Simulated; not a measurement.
# Quasiparticle gap of ZrSe2/ZrSe2 (1T bilayer), part 2 of 2

How far does one-shot GW move the PBE gap of ZrSe2/ZrSe2 (1T bilayer)?

PBE, then G0W0 on it, plane waves, PAW. Known limits of the many-body steps: not at the basis limit; coarse mesh for a sheet; no spin-orbit coupling.

So far. Step 3 (Bands along the symmetry lines): The gap is indirect, with the least direct gap 0.78 eV higher.

### 4. G0W0 on the 6×6×1 mesh

Now the one-shot GW correction: screening in the RPA, then the self-energy of the levels asked for. This step takes PAW set soft_1 files.

This step: G0W0 on PBE, plane waves, PAW; PAW set soft_1.

The input, input.yaml:

```yaml
crystal:
  lattice:
    - [3.7578087134, 0.0, 0.0]
    - [-1.8789043567, 3.2543578084, 0.0]
    - [0.0, 0.0, 42.8]
  atoms:
    - { symbol: Zr, position: [0.0, 0.0, 0.4226033834] }
    - { symbol: Se, position: [0.3333333333, 0.6666666667, 0.4596277667] }
    - { symbol: Se, position: [0.6666666667, 0.3333333333, 0.3854074656] }
    - { symbol: Zr, position: [0.6666666667, 0.3333333333, 0.5773966166] }
    - { symbol: Se, position: [0.0, 0.0, 0.6145925344] }
    - { symbol: Se, position: [0.3333333333, 0.6666666667, 0.5403722333] }
  periodic: [true, true, false]
kpoints:
  mp_grid: { grid: [6, 6, 1] }
hamiltonian:
  xc: pbe
  pseudopotentials: { kind: paw, paw: { folder: soft_1 } }
scf:
  occupations: { method: fixed }
  convergence: { dr2_threshold: 1.0e-10 }
gw:
  n_empty_bands: 771
  ecut_chi: 75.0
  qp_bands: [v2, c2]
  qp_kpoints: band_edges
  screening: { model: contour_deformation }
```

On the command line:

```
$ dft run input.yaml --threads 4 --pin off --max-ram 17510MiB --backend cpu --events-out ev --progress --plain --runs-dir out
```

Numbers of over 12 decimals in the logs are rounded to 6 here.

The log of the run:

```text
[...]
Crystal: 6 atoms, lattice volume = 523.412 Å³
Basis set: ecut = 420 eV, 10283 PW (Γ)
Bands: 53, of which v1, the nominal top of the filled ones, is band 44 counted from 1 (43 counted from 0)
Symmetry: 12 space group operations
[...]
k-points: 7 of 36
[...]
SCF iter   1: F=—  HF=-30253.073051 eV  |F-HF|=—  |Δ(HF+E_count)|=         —  Δρ=2.05e-2  dr2=3.38e0  ethr=3.10e-3  ⟨swp⟩=6.7  Hψ=1380  notcnv=0  defer=47
[...]
SCF iter  12: F=-30252.121712 eV  HF=-30252.121712 eV  |F-HF|=1.16e-10  |Δ(HF+E_count)|=   1.62e-9  Δρ=1.27e-7  dr2=9.21e-11  ethr=1.00e-12  ⟨swp⟩=19.3  Hψ=2258  notcnv=0
SCF 1 converged in 12 iterations: F = -30252.121712 eV  dr2 = 9.21e-11
[...]
G₀W₀ screening: q 1/7
[... further progress lines ...]
SCF converged after 12 iterations
Free energy (F): -30252.121712 eV
[...]
Internal energy: -30252.121712 eV  (E = F + TS)
E sigma→0 (E₀):  -30252.121712 eV
Fermi energy:    -5.524822 eV
[...]
--- Band table (eV; the first three rows and the last of 7) ---
  k-point 0: bands = [... 40 lower, -5.6124, -5.6124, -5.5248, -5.5248, -4.4606, -4.4606, -4.4600, -4.4600, ... 5 higher]
  k-point 1: bands = [... 40 lower, -6.6756, -6.2808, -6.2146, -5.9759, -4.5480, -4.4882, -3.7190, -3.6857, ... 5 higher]
  k-point 2: bands = [... 40 lower, -7.0188, -6.6838, -6.6106, -6.5272, -5.0396, -4.9002, -3.1215, -3.0935, ... 5 higher]
  k-point 6: bands = [... 40 lower, -7.7376, -7.6129, -7.6129, -7.2797, -3.6733, -3.6733, -3.2764, -3.1506, ... 5 higher]
--- G₀W₀: contour deformation, 8 samples at zero and on the imaginary axis and 2 off it, 36 q-points, 771 empty bands' worth ---
  eigenvalues of the whole cell's RPA ε∞ on this k-mesh (on a slab, of 1 + 4πα/V) = 1.2505, 7.4908, 7.4908; static W/v taken at q = 0 is 0.294094
  gw.qp_kpoints: band_edges: 4 of 7 stored k-points solved, in 1 pass; an edge of the gap read off the rows below is read off those points alone
    valence top: of the k-points left out ik 4 came nearest to being solved in a further pass, in band 44 (counted from 1, as in the quasiparticle table): it holds the edge there only if its correction is more favourable than any solved in that band by at least 0.661 eV; those differ by 0.095 eV
    conduction bottom: of the k-points left out ik 5 came nearest to being solved in a further pass, in band 45 (counted from 1, as in the quasiparticle table): it holds the edge there only if its correction is more favourable than any solved in that band by at least 0.862 eV; those differ by 0.139 eV
    ik  band        ε_KS         Σx   Σc(E_QP)       V_xc       Z   E_QP_lin       E_QP  E_QP is
     0    43     -5.5248   -17.4822     1.4379   -15.7508  0.7068    -5.8226    -5.8183  root
     0    44     -5.5248   -17.4822     1.4379   -15.7508  0.7068    -5.8226    -5.8183  root
     0    45     -4.4606   -10.5606    -4.8526   -15.9470  0.6872    -3.9079    -3.9268  root
     0    46     -4.4606   -10.5606    -4.8526   -15.9470  0.6872    -3.9079    -3.9268  root
     1    43     -6.2146   -16.7876     1.2367   -15.2818  0.6974    -6.4874    -6.4836  root
     1    44     -5.9759   -16.9623     1.6858   -14.9472  0.6996    -6.3109    -6.3051  root
     1    45     -4.5480   -10.3271    -4.5654   -15.3596  0.6901    -4.0676    -4.0809  root
     1    46     -4.4882   -10.3934    -4.5917   -15.4595  0.6890    -3.9995    -4.0137  root
     2    43     -6.6106   -17.1701     1.7559   -15.0644  0.6909    -6.9672    -6.9603  root
     2    44     -6.5272   -17.1153     1.8445   -14.9470  0.6875    -6.8573    -6.8509  root
     2    45     -5.0396    -9.9525    -4.2235   -14.5861  0.6994    -4.6201    -4.6296  root
     2    46     -4.9002   -10.2118    -4.2280   -14.8648  0.6956    -4.4645    -4.4752  root
     3    43     -6.6723   -17.3727     2.0235   -14.9556  0.6898    -7.0756    -7.0660  root
     3    44     -6.5857   -17.4445     1.9837   -15.0728  0.6930    -6.9828    -6.9737  root
     3    45     -5.2364   -10.0754    -4.0418   -14.5117  0.7008    -4.8338    -4.8419  root
     3    46     -5.0692   -10.4597    -4.0312   -14.9057  0.6971    -4.6444    -4.6543  root
```

Run time: 16 min. Hardware: 4 threads of Arm Neoverse V1, shared host; peak memory 7 GiB.

This step gave:

```
bands summed                                 : 815
plane waves in the screening matrix          : 799
q-points in the mesh                         : 36
G0W0 gap on the mesh                         : 0.9763 eV
k of the valence top                         : 0, 0, 0
k of the conduction bottom                   : 0, -0.5, 0
starting gap on the mesh                     : 0.2884 eV
Z at the valence top                         : 0.7068
Z at the conduction bottom                   : 0.7008
least direct G0W0 gap on the computed points : 1.891 eV
```

The gap on the mesh goes from 0.29 eV to 0.98 eV, a correction of +0.69 eV. Between the two edge states, bare exchange in place of the xc potential would open the gap by 6.17 eV, and correlation takes back 5.48 eV.

Limits: finite bands, cutoff and mesh; coarse mesh for a sheet; no spin-orbit coupling. v1 is the top filled band, c1 the lowest empty one. The levels before and after the correction (eV, zero at the valence-band top of each column):

```
           conduction bottom  valence top
Kohn-Sham               0.29         0.00
     G0W0               0.98         0.00
```

```
                   level  occupation  energy (eV)
Kohn-Sham        Γ v2-v1           2        0.000
Kohn-Sham        Γ c1-c2           0        1.064
Kohn-Sham  (0 -0.5 0) v2           2       -1.148
Kohn-Sham  (0 -0.5 0) v1           2       -1.061
Kohn-Sham  (0 -0.5 0) c1           0        0.288
Kohn-Sham  (0 -0.5 0) c2           0        0.456
     G0W0        Γ v2-v1           2        0.000
     G0W0        Γ c1-c2           0        1.891
     G0W0  (0 -0.5 0) v2           2       -1.248
     G0W0  (0 -0.5 0) v1           2       -1.155
     G0W0  (0 -0.5 0) c1           0        0.976
     G0W0  (0 -0.5 0) c2           0        1.164
```

The parts of the quasiparticle energy at the two band edges (eV; QP = start + Σx + Σc − Vxc):

```
 run               edge  start      Σx     Σc     Vxc     Z     QP
G0W0        valence top  -5.52  -17.48   1.44  -15.75  0.71  -5.82
G0W0  conduction bottom  -5.24  -10.08  -4.04  -14.51  0.70  -4.84
```

### 5. Spin-orbit coupling

The many-body steps leave out spin-orbit coupling, so its effect is taken from a two-component run, with twice the bands.

This step: DFT, PBE with spin-orbit coupling, plane waves, PAW; PAW set soft_1.

input.yaml, as its differences from that of step 4:

```diff
@@ -15,13 +15,21 @@
   mp_grid: { grid: [6, 6, 1] }
+  band_path:
+    path: [[0.0, 0.0, 0.0], [0.5, 0.0, 0.0], [0.3333333333, 0.3333333333, 0.0]]
+    npoints: 1
 hamiltonian:
   xc: pbe
-  pseudopotentials: { kind: paw, paw: { folder: soft_1 } }
+  pseudopotentials: { kind: paw_fr, paw: { folder: soft_1 } }
 scf:
-  occupations: { method: fixed }
-  convergence: { dr2_threshold: 1.0e-10 }
-gw:
-  n_empty_bands: 771
-  ecut_chi: 75.0
-  qp_bands: [v2, c2]
-  qp_kpoints: band_edges
-  screening: { model: contour_deformation }
+  occupations: { method: fermi_dirac, width: 0.02 }
+  n_extra_bands: 12
+magnetization:
+  noncollinear: true
+  spin_orbit: true
+output:
+  eigenvalues: true
+  forces: true
+  stress: true
+  write_density: true
+  write_potential: true
+  elf: true
+  volumetric_format: npy
```

The log of the run:

```text
[...]
non-collinear run that drives no moment, with spin-orbit: no starting moment large enough to seed its density (crystal.atoms[].spin), no starting occupations that ask for one, no magnetisation constraint and no magnetic field, so the semilocal B_xc is pinned to zero
Crystal: 6 atoms, lattice volume = 523.412 Å³
Basis set: ecut = 420 eV, 10283 PW (Γ), exchange–correlation on 54×54×576 points (8 copies of the dense FFT grid, shifted against one another)
Bands: 100, of which v1, the nominal top of the filled ones, is band 88 counted from 1 (87 counted from 0)
Symmetry: 12 space group operations + 12 with time reversal
[...]
k-points: 7 of 36
Projection manifold: j_resolved (fully-relativistic pseudo-atomic orbitals)
[...]
SCF iter   1: F=—  HF=-30255.436428 eV  |F-HF|=—  |Δ(HF+E_count)|=         —  Δρ=2.05e-2  dr2=3.38e0  dr2_m=0.00e0 (ungated)  ethr=3.10e-3  |M|=0.00e0 ∫|m|=0.00e0 μB  |m|>n=0.0e0 m-floor=0.0e0 τ_xc=0.0e0  β_m=0.30  ⟨swp⟩=10.7  Hψ=2133  notcnv=0
[...]
spin=Noncollinear: Resta preconditioning applied to the charge; magnetization (m_x, m_y, m_z) channels mix plain (no charge-response kernel on spin).
SCF iter   2: F=—  HF=-30254.730908 eV  |F-HF|=—  |Δ(HF+E_count)|=   7.06e-1  Δρ=1.21e-2  dr2=1.04e0  dr2_m=0.00e0 (ungated)  ethr=3.10e-3  |M|=0.00e0 ∫|m|=0.00e0 μB  |m|>n=0.0e0 m-floor=0.0e0 τ_xc=0.0e0  β_m=0.45  ⟨swp⟩=2.9  Hψ=531  notcnv=0  defer=44
[...]
site 0: m = (+0.0000, +0.0000, +0.0000) μB, |m| = 0.0000 μB  (R = 1.11 Å)
  site 1: m = (+0.0000, +0.0000, +0.0000) μB, |m| = 0.0000 μB  (R = 1.11 Å)
  site 2: m = (+0.0000, +0.0000, +0.0000) μB, |m| = 0.0000 μB  (R = 1.11 Å)
  site 3: m = (+0.0000, +0.0000, +0.0000) μB, |m| = 0.0000 μB  (R = 1.11 Å)
  site 4: m = (+0.0000, +0.0000, +0.0000) μB, |m| = 0.0000 μB  (R = 1.11 Å)
  site 5: m = (+0.0000, +0.0000, +0.0000) μB, |m| = 0.0000 μB  (R = 1.11 Å)
Free energy (F): -30254.492408 eV
[...]
Internal energy: -30254.491823 eV  (E = F + TS)
E sigma→0 (E₀):  -30254.492115 eV
Entropy (-TS):   -0.000586 eV (-0.098 meV/atom)
Fermi energy:    -5.309055 eV
[...]
--- Forces (eV/Å), atoms counted from 1 ---
  atom   1  Zr    -0.00000000    -0.00000000    -0.05449387
  atom   2  Se     0.00000000    -0.00000000    -0.00458303
  atom   3  Se    -0.00000000     0.00000000    -0.09956771
  atom   4  Zr     0.00000000     0.00000000     0.05449387
  atom   5  Se     0.00000000    -0.00000000     0.09956771
  atom   6  Se     0.00000000     0.00000000     0.00458303
  max |Σ_I F_I| component: 1.82e-17 eV/Å
--- 2D stress c σ (N/m, compression-positive) ---
        2.594855       0.000000       0.000000
        0.000000       2.594855       0.000000
        0.000000       0.000000       0.000000
  P = ½ c Tr σ = 2.5949 N/m
--- Band table (eV; the first three rows and the last of 7) ---
  k-point 0: bands = [... 84 lower, -5.4541, -5.4541, -5.3642, -5.3642, -4.4633, -4.4633, -4.4589, -4.4589, ... 8 higher]
  k-point 1: bands = [... 84 lower, -6.1838, -6.1838, -5.9334, -5.9334, -4.5434, -4.5434, -4.4839, -4.4839, ... 8 higher]
  k-point 2: bands = [... 84 lower, -6.5855, -6.5855, -6.4598, -6.4598, -5.0343, -5.0343, -4.8953, -4.8953, ... 8 higher]
  k-point 6: bands = [... 84 lower, -7.5808, -7.5808, -7.2701, -7.2701, -3.6700, -3.6700, -3.6697, -3.6697, ... 8 higher]
[key lines of the parts left out:]
SCF converged after 10 iterations
Magnetization: |M| = 0.0000 μB,  M = (+0.0000, +0.0000, +0.0000) μB
```

Wall time 51 s (4 threads); peak memory 3.2 GiB.

This step gave:

| Item | Value |
| --- | --- |
| gap | 0.1329 eV |
| valence top at | Γ |
| conduction bottom at | M |
| least direct gap | 0.9009 eV |
| cell height | 42.80 Å |
| thickness between outer atoms | 9.809 Å |
| ionisation potential (top face) | 5.364 eV |
| electron affinity (top face) | 5.231 eV |

The gap stands −0.16 eV against PBE.

With spin-orbit coupling the PBE gap goes from 0.288 eV to 0.133 eV, a change of −0.156 eV, read at the same corners and edge points and on the mesh. Added to the G0W0 gap, 0.976 eV, it gives 0.821 eV.

### 6. Results

* PBE gap: 0.29 eV, indirect
* G0W0 gap on the mesh: 0.98 eV, from k = Γ to k = (0.000, -0.500, 0.000)
* with the spin-orbit change: 0.82 eV
* GW settings: 6×6×1 mesh, 771 empty bands, screening to 75 eV, PAW set soft_1 files
* known limits: not at the basis limit; coarse mesh for a sheet

What this shows: G0W0 changes the gap by +0.69 eV, from 0.29 eV to 0.98 eV on the mesh: the valence edge shifts by −0.29 eV and the conduction edge by +0.39 eV on the run's own scale; in a sheet such absolute shifts are far from their band limit. Z is 0.71 and 0.70 at the edges, as usual for well-defined quasiparticles. The GW step took 16 min, about 101 times the 9.4 s of the PBE step. The run is at finite bands, cutoff and mesh; with a second rung (356 bands and 41 eV gave 0.88 eV, 815 bands and 75 eV 0.98 eV), a line in one over the bands estimates the limit at 1.05 eV on this mesh. The mesh in the plane is coarse for a sheet; gap and any exciton binding can still move on denser ones.

[Paths, hosts, dates, memory and timing lines, banners, echoed tables and standing remarks are left out of the program output.]

[Logs are printed without paths, hosts, clocks, repeated set-up lines and the standing remarks that a program may print on its own settings, such as how far it seeks lower states.]

[Runs of the session that timed out or met a known fault of the program may be left out.]

[Cells called generated may have been cut or substituted from an entry of the Crystallography Open Database or the Materials Project.]

[Hosts, paths, dates, database ids (printed as entryN), source tags and the programs' standing remarks are cut or masked in the printed files.]
